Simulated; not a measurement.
# How the conductance of RuAl/SiC/TiC changes with thickness, part 3 of 5

Wanted: T(E), the conductance and its decay constant for RuAl/SiC/TiC. The lower electrode is RuAl B2(001), the upper one TiC rock salt(001); the barrier is SiC zinc blende(001) (C and C faces). In the first transport cell, after relaxation, the nearest pair of electrode and barrier is Ru–C at 2.30 Å, at a slant, at the lower face and Ti–C at 2.37 Å, at a slant, at the upper one. All share a net of side 3.0 Å, which strains the lower electrode by +0.0 %, the upper one by -2.0 % and the barrier by -3.1 %, against typed lattice constants near PBE's. The first steps treat the bulk electrodes alone.

PBE DFT, plane waves, PAW files (the session's first sound run).

So far. Step 4 (Relaxing the interfaces): The largest force component on a free atom ends at 0.0077 eV/Å. At one or more of this run's solves the program warned of density in the dipole ramp over its bound, where dipole, forces and levels can be off.

The structure was built from a prototype and need not be the compound's stable phase.

## (5) Transmission over a wide range of energy

This step: PBE DFT, plane waves, PAW files; ballistic transmission by layer matching between semi-infinite leads.

System of this step: RuAl/SiC/TiC. The cell holds 48 atoms: 8 Ru, 7 Al, 17 C, 4 Si and 12 Ti. Its edges and angles: a = 3.000 Å, b = 3.000 Å, c = 71.168 Å, α = 90.0°, β = 90.0°, γ = 90.0°. Regions: left electrode, 15 atoms (8 Ru and 7 Al); barrier, 9 atoms (5 C and 4 Si); right electrode, 24 atoms (12 C and 12 Ti). Vacuum lies along c.

The relaxed core is set between ideal electrode layers (this cell holds 9 atomic planes between the electrodes; where that differs from the relaxed slab, whole periods were copied in or cut out without a new relaxation), which the solver continues as semi-infinite leads. A wide energy window on a coarse mesh (12×12) shows where the Fermi level lies against the barrier's bands; the projected density of states shows how far the metals' states reach in.

input.yaml reads:

```yaml
crystal:
  lattice:
    - [3.0, 0.0, 0.0]
    - [0.0, 3.0, 0.0]
    - [0.0, 0.0, 71.1677715709]
  atoms:
    - { symbol: Ru, position: [0.0, 0.0, 0.0983591287] }
    - { symbol: Al, position: [0.5, 0.5, 0.1194772181] }
    - { symbol: Ru, position: [0.0, 0.0, 0.1405953075] }
    - { symbol: Al, position: [0.5, 0.5, 0.1617133969] }
    - { symbol: Ru, position: [0.0, 0.0, 0.1828314864] }
    - { symbol: Al, position: [0.5, 0.5, 0.2039495758] }
    - { symbol: Ru, position: [0.0, 0.0, 0.2250676652] }
    - { symbol: Al, position: [0.5, 0.5, 0.2461857547] }
    - { symbol: Ru, position: [0.0, 0.0, 0.2673038441] }
    - { symbol: Al, position: [0.5, 0.5, 0.2884219335] }
    - { symbol: Ru, position: [0.0, 0.0, 0.309540023] }
    - { symbol: Al, position: [0.5, 0.5, 0.3306581124] }
    - { symbol: Ru, position: [0.0, 0.0, 0.3517762018] }
    - { symbol: Al, position: [0.5, 0.5, 0.3728942912] }
    - { symbol: Ru, position: [0.0, 0.0, 0.3976232533] }
    - { symbol: C, position: [0.5, 0.5, 0.4102196498] }
    - { symbol: Si, position: [0.5, 0.0, 0.4278407995] }
    - { symbol: C, position: [0.0, 0.0, 0.4436568977] }
    - { symbol: Si, position: [0.0, 0.5, 0.4596626391] }
    - { symbol: C, position: [0.5, 0.5, 0.4750635035] }
    - { symbol: Si, position: [0.5, 0.0, 0.4910337506] }
    - { symbol: C, position: [0.0, 0.0, 0.506468474] }
    - { symbol: Si, position: [0.0, 0.5, 0.5228037029] }
    - { symbol: C, position: [0.5, 0.5, 0.5375726706] }
    - { symbol: C, position: [0.0, 0.5, 0.5636413262] }
    - { symbol: Ti, position: [0.5, 0.0, 0.563306236] }
    - { symbol: C, position: [0.5, 0.0, 0.5941113119] }
    - { symbol: Ti, position: [0.0, 0.5, 0.5941113119] }
    - { symbol: C, position: [0.0, 0.5, 0.6248642678] }
    - { symbol: Ti, position: [0.5, 0.0, 0.6248642678] }
    - { symbol: C, position: [0.5, 0.0, 0.6556172238] }
    - { symbol: Ti, position: [0.0, 0.5, 0.6556172238] }
    - { symbol: C, position: [0.0, 0.5, 0.6863701797] }
    - { symbol: Ti, position: [0.5, 0.0, 0.6863701797] }
    - { symbol: C, position: [0.5, 0.0, 0.7171231357] }
    - { symbol: Ti, position: [0.0, 0.5, 0.7171231357] }
    - { symbol: C, position: [0.0, 0.5, 0.7478760916] }
    - { symbol: Ti, position: [0.5, 0.0, 0.7478760916] }
    - { symbol: C, position: [0.5, 0.0, 0.7786290476] }
    - { symbol: Ti, position: [0.0, 0.5, 0.7786290476] }
    - { symbol: C, position: [0.0, 0.5, 0.8093820035] }
    - { symbol: Ti, position: [0.5, 0.0, 0.8093820035] }
    - { symbol: C, position: [0.5, 0.0, 0.8401349595] }
    - { symbol: Ti, position: [0.0, 0.5, 0.8401349595] }
    - { symbol: C, position: [0.0, 0.5, 0.8708879154] }
    - { symbol: Ti, position: [0.5, 0.0, 0.8708879154] }
    - { symbol: C, position: [0.5, 0.0, 0.9016408713] }
    - { symbol: Ti, position: [0.0, 0.5, 0.9016408713] }
kpoints:
  mp_grid: { grid: [10, 10, 1] }
scf:
  occupations: { method: fermi_dirac, width: 0.1 }
  max_iter: 150
hamiltonian:
  xc: pbe
output:
  transmission:
    kmesh: [12, 12]
    e_range: [-2, 3]
    de: 0.1
    leads: [[6, 8], [36, 38]]
  dos: { projected: true, e_range: [-6, 5], de: 0.05 }
  write_potential: true
  write_density: true
  volumetric_format: npy
  elf: true
```

On the command line:

```bash
> dft run input.yaml --threads 4 --pin off --max-ram 10240MiB --backend cpu --events-out ev --progress --plain --runs-dir out
```

Numbers of over 12 decimals in the logs are rounded to 6 here.

What it wrote:

```text
[...]
Crystal: 48 atoms, lattice volume = 640.510 Å³
Basis set: ecut = 420 eV, 12237 PW (Γ)
Bands: 237, of which v1, the nominal top of the filled ones, is band 189 counted from 1 (188 counted from 0)
Symmetry: 4 space group operations
[...]
k-points: 36 of 100
[...]
SCF iter   1: F=—  HF=-87619.308787 eV  |F-HF|=—  |Δ(HF+E_count)|=         —  Δρ=9.97e-3  dr2=2.19e1  ethr=1.77e-3  ⟨swp⟩=8.1  Hψ=37610  notcnv=0  defer=94
[...]
SCF iter  11: F=-87619.135403 eV  HF=-87619.135403 eV  |F-HF|=6.52e-9  |Δ(HF+E_count)|=   2.95e-8  Δρ=1.25e-6  dr2=1.65e-8  ethr=2.65e-11  ⟨swp⟩=21.6  Hψ=29576  notcnv=0
SCF 1 converged in 11 iterations: F = -87619.135403 eV  dr2 = 1.65e-8
[...]
transmission: 319 of 3185 steps passed
transmission: 637 of 3185 steps passed
[...]
transmission: 3185 of 3185 steps passed
WARN: The output density's exchange-correlation potential varies sharply where the density is thin. Do not read a vacuum level from v_tot or v_xc, or from such a field of the output density. On a cell that repeats whose density bears no net charge and no dipole along the vacuum's axis use v_es (v_loc + v_h of the components); under efield.dipole_correction with no amplitude use v_es + v_field, which holds any externa [...]
SCF converged after 11 iterations
Free energy (F): -87619.135403 eV
[...]
Internal energy: -87618.539510 eV  (E = F + TS)
E sigma→0 (E₀):  -87618.837456 eV
Entropy (-TS):   -0.595894 eV (-12.414 meV/atom)
Fermi energy:    11.567212 eV
[...]
--- Band table (eV; the first three rows and the last of 36) ---
  k-point 0: bands = [... 185 lower, 11.7181, 11.7219, 11.7414, 11.7645, 11.7800, 11.7846, 11.8153, 11.8436, ... 44 higher]
  k-point 1: bands = [... 185 lower, 11.6460, 11.6478, 11.7062, 11.7129, 11.7600, 11.8062, 11.8398, 11.9419, ... 44 higher]
  k-point 2: bands = [... 185 lower, 11.2626, 11.2632, 11.3154, 11.3250, 11.5459, 11.5801, 11.6791, 11.7820, ... 44 higher]
  k-point 35: bands = [... 185 lower, 11.8587, 12.0616, 12.1401, 12.2167, 12.5458, 12.6678, 12.7020, 12.7364, ... 44 higher]
--- Transmission ---
  basis      : 81 plane waves across, 65 finite elements along
  points     : 49, standing for a mesh of 12 x 12
  energies   : 51 from -2.000000 to 3.000000 eV about the Fermi level, 0.100000 eV apart; the leads are filled to 0.000000 eV, and channels, transmission and decay are at 0.000000 eV
  crystal 0  : Al1Ru1, at the sites [6, 8], period 3.0059 Å, over 21.04 Å; its Hamiltonian steps by up to 10.5 meV
    offset         : up to 0.0000 Å between an atom of the period and one for which it stands
    channels       : 1.354167e0 a spin
    conductance    : none, the energies end too early or step too widely for 300 K: set another output.transmission.e_range or a lower de, or, where they end at an eighth of basis.ecutwfc, a higher one
    slowest decay  : 0.0471 /Å at (0.0000, 0.0833)
  crystal 1  : C1Ti1, at the sites [36, 38], period 2.1886 Å, over 24.07 Å; its Hamiltonian steps by up to 3.0 meV
[...]
channels       : 3.888889e-1 a spin
[...]
slowest decay  : 0.0269 /Å at (0.1667, 0.1667)
  junction   : crystal 0 to crystal 1, 17.47 to 51.43 Å
    transmission   : 1.204285e-3 a spin
[...]
```

It took 11 min on 4 threads of Arm Neoverse V1, shared host; peak memory 7.3 GiB.

Reading the cycles: dr2 is the Hartree energy of the density residual (eV), the measure of convergence; HF is the Harris–Foulkes estimate of the energy, which meets the free energy F at convergence.

This step gave:

- free energy: -87619.1354 eV
- Fermi energy: 11.57 eV
- level to which the leads are filled: 0 eV from the Fermi level
- transmission at the Fermi level (a spin, zone mean): 0.001204
- channels of the lower lead: 1.354
- channels of the upper lead: 0.3889
- potential step in the lower lead: 10.5 meV
- potential step in the upper lead: 3 meV

One spin. Table of transmission, zone mean by energy, zero at the Fermi level:

```
energy (eV)  transmission, zone mean
      -2.00                   0.0395
      -1.90                   0.0518
      -1.70                    0.108
      -1.60                   0.0978
      -1.50                   0.0592
      -1.40                   0.0705
      -1.30                   0.0460
      -1.20                   0.0550
      -1.10                   0.0541
      -0.90                   0.0436
      -0.80                   0.0329
      -0.60                   0.0145
      -0.50                   0.0156
      -0.40                   0.0285
      -0.20                  0.00187
      -0.10                   8.5e-4
       0.00                  0.00120
       0.20                  0.00138
       0.30                  0.00757
       0.40                  0.00307
       0.60                  0.00811
       0.70                  0.00733
       0.80                  0.00329
       1.00                   0.0276
       1.10                  0.00389
       1.20                  0.00580
       1.40                  0.00407
       1.50                  0.00413
       1.60                  0.00356
       1.80                   0.0344
       1.90                   0.0458
       2.00                   0.0621
       2.10                   0.0506
       2.20                   0.0432
       2.30                   0.0346
       2.50                   0.0969
       2.60                   0.0207
       2.70                   0.0480
       2.80                   0.0917
       2.90                   0.0789
       3.00                   0.0688
```

One spin. Open channels, zone mean against energy, zero at the Fermi level:

```
energy (eV)  lower lead  upper lead
      -2.00       0.924        1.78
      -1.80        1.20        1.53
      -1.50        1.08        1.25
      -1.30       0.951        1.11
      -1.00        2.08       0.861
      -0.80        2.35       0.722
      -0.60        2.24       0.583
      -0.30        1.83       0.278
      -0.10        1.55       0.264
       0.00        1.35       0.389
       0.10        1.27       0.528
       0.40       0.819       0.431
       0.60       0.743       0.535
       0.90       0.465       0.743
       1.10       0.438       0.771
       1.30       0.354        1.10
       1.60       0.333       0.993
       1.80       0.417        1.28
       2.00       0.583        1.24
       2.30        1.13        1.51
       2.50        1.11        1.85
       2.80        1.17        1.71
       3.00       0.972        2.22
```

Transmission over k1 and k2. At 0.0000 eV from the Fermi level.

Ten even steps from '_' (0.0000) to '@' (0.0742):
```
____..______________..__
________________________
________________________
________________________
________________________
____________@@__________
________________________
________________________
________________________
________________________
____..______________..__
________________________
```
Columns: k1 (b1) from -0.5 to 0.417; rows upwards: k2 (b2) from -0.5 to 0.417.

Open channels of the lower lead over k1 and k2. At 0.0000 eV from the Fermi level.

Values, 12 rows by 12 columns:
```
3.00 3.00 2.00 2.00 2.00 1.00 1.00 1.00 2.00 2.00 2.00 3.00
2.00 2.00 1.00 1.00 1.00 1.00 1.00 1.00 1.00 1.00 1.00 2.00
2.00 2.00 1.00 1.00 1.00 1.00 1.00 1.00 1.00 1.00 1.00 2.00
2.00 2.00 1.00 1.00 0.00 1.00 1.00 1.00 0.00 1.00 1.00 2.00
1.00 1.00 1.00 1.00 1.00 2.00 0.00 2.00 1.00 1.00 1.00 1.00
1.00 1.00 1.00 1.00 1.00 0.00 2.00 0.00 1.00 1.00 1.00 1.00
1.00 1.00 1.00 1.00 1.00 2.00 0.00 2.00 1.00 1.00 1.00 1.00
2.00 2.00 1.00 1.00 0.00 1.00 1.00 1.00 0.00 1.00 1.00 2.00
2.00 2.00 1.00 1.00 1.00 1.00 1.00 1.00 1.00 1.00 1.00 2.00
2.00 2.00 1.00 1.00 1.00 1.00 1.00 1.00 1.00 1.00 1.00 2.00
3.00 3.00 2.00 2.00 2.00 1.00 1.00 1.00 2.00 2.00 2.00 3.00
3.00 3.00 2.00 2.00 2.00 1.00 1.00 1.00 2.00 2.00 2.00 3.00
```
Columns: k1 (b1) from -0.5 to 0.417; rows upwards: k2 (b2) from -0.5 to 0.417.

Open channels of the upper lead over k1 and k2. At 0.0000 eV from the Fermi level.

Ten even steps from '0' (0.00) to '9' (6.00):
```
011000000011
011100000111
001100000110
000000000000
000003530000
000005950000
000003530000
000000000000
001100000110
011100000111
011000000011
300000000000
```
Columns: k1 (b1) from -0.5 to 0.417; rows upwards: k2 (b2) from -0.5 to 0.417.

Projected DOS an atom over height of the atomic layer and energy from the Fermi level. Layers: Ru Al Ru Al Ru Al Ru Al Ru Al Ru Al Ru Al Ru C Si C Si C Si C Si C TiC TiC TiC TiC TiC TiC TiC TiC TiC TiC TiC TiC; projections on atoms miss part of the total, and the computed bands can run out at the top of the range; a column is the mean of 3 neighbouring layers, the last of those left over.

Ten even steps from '0' (0.01 states/eV) to '9' (2.08 states/eV), each cell a mean:
```
122110003334
223220002333
101120002222
100010001112
200011001111
201021001001
513241000000
835330011000
759440011111
959560021111
635360122222
646461122223
423251114445
424231125555
534341224553
557452222111
334342222222
122232112222
000122111221
000022121110
112112110000
233311000000
```
Columns: height of the atomic layer (Å) from 8.5 to 62.0 (not evenly spaced); rows upwards: energy from the Fermi level (eV) from -6 to 2.75.

At the Fermi level the transmission is 0.0012, as a zone mean for one spin on this coarse mesh. At the Fermi level the layers of this cell's barrier hold from 0.014 to 0.38 states an eV and atom. In the worse lead the potential repeats within 10 meV, which the program lets pass.

[end of part 3 of 5]

[Logs are printed without paths, hosts, clocks, repeated set-up lines and the standing remarks that a program may print on its own settings, such as how far it seeks lower states.]

[Hosts, paths, dates, database ids (printed as entryN), source tags and the programs' standing remarks are cut or masked in the printed files.]
